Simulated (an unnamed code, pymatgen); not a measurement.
# Indexing a powder pattern

The list is the powder pattern of one crystalline phase, taken with neutrons of λ = 2.41 Å. Its formula is HfTc3.

Simulated with pymatgen: kinematic powder neutron diffraction, constant wavelength, bound coherent scattering lengths of natural elements, Lorentz factor 1/(sin² θ cos θ), nuclear scattering alone; no thermal factor. Listed are all lines between 10° and 90°.

| 2θ (°) | d (Å) | I |
| --- | --- | --- |
| 35.209 | 3.9842 | 0.2 |
| 50.646 | 2.8172 | 0.2 |
| 63.182 | 2.3003 | 100.0 |
| 74.442 | 1.9921 | 60.2 |
| 85.109 | 1.7818 | 0.2 |

**Task.** Index the lines, give the cell and say what the absences tell of the space group.

Take 1/d² = (2 sin θ/λ)² for each line. The values are whole multiples N of one number, 0.062997 Å⁻², so the metric is cubic with N = h² + k² + l².

```
2θ (°)  1/d² (Å⁻²)  N  hkl  a = d√N (Å)
35.209     0.06300  1  100       3.9842
50.646     0.12599  2  110       3.9842
63.182     0.18899  3  111       3.9842
74.442     0.25199  4  200       3.9842
85.109     0.31499  5  210       3.9842
```

Cell: a = 3.9842 Å; volume 63.2 Å³.

In the true structure no condition holds for general hkl: the lattice is primitive. The space group sets no further condition on zones or rows. Absences alone leave P23, Pm-3, P432, P-43m and Pm-3m; intensities must choose among them.

In the model, 1 formula unit of HfTc3 fills the cell, 15.8 Å³ a site, density 12.41 g/cm³.

Structure used (HfTc3, Pm-3m (no. 221)):

| site | atom | x | y | z |
| --- | --- | --- | --- | --- |
| 1a | Hf | 0 | 0 | 0 |
| 3c | Tc | 1/2 | 1/2 | 0 |

The structure is made up (other elements in a known structure type) and was relaxed with DFT (r2SCAN) in that symmetry; it need not be stable.

Measured cost of the runs behind these results (HfTc3), all on 4 threads of Arm Neoverse V1, shared host:

| program | run | level | atoms | k-mesh | cutoff | wall time |
| --- | --- | --- | --- | --- | --- | --- |
| pymatgen | neutron powder pattern | – | – | – | – | 1.7 s |
| unnamed code | cell relaxation | r2SCAN | 4 | 7×7×7 | 500 eV | 10 s |

[Logs are printed without paths, hosts, clocks, repeated set-up lines and the standing remarks that a program may print on its own settings, such as how far it seeks lower states.]

[A formula made up here can match a known compound.]
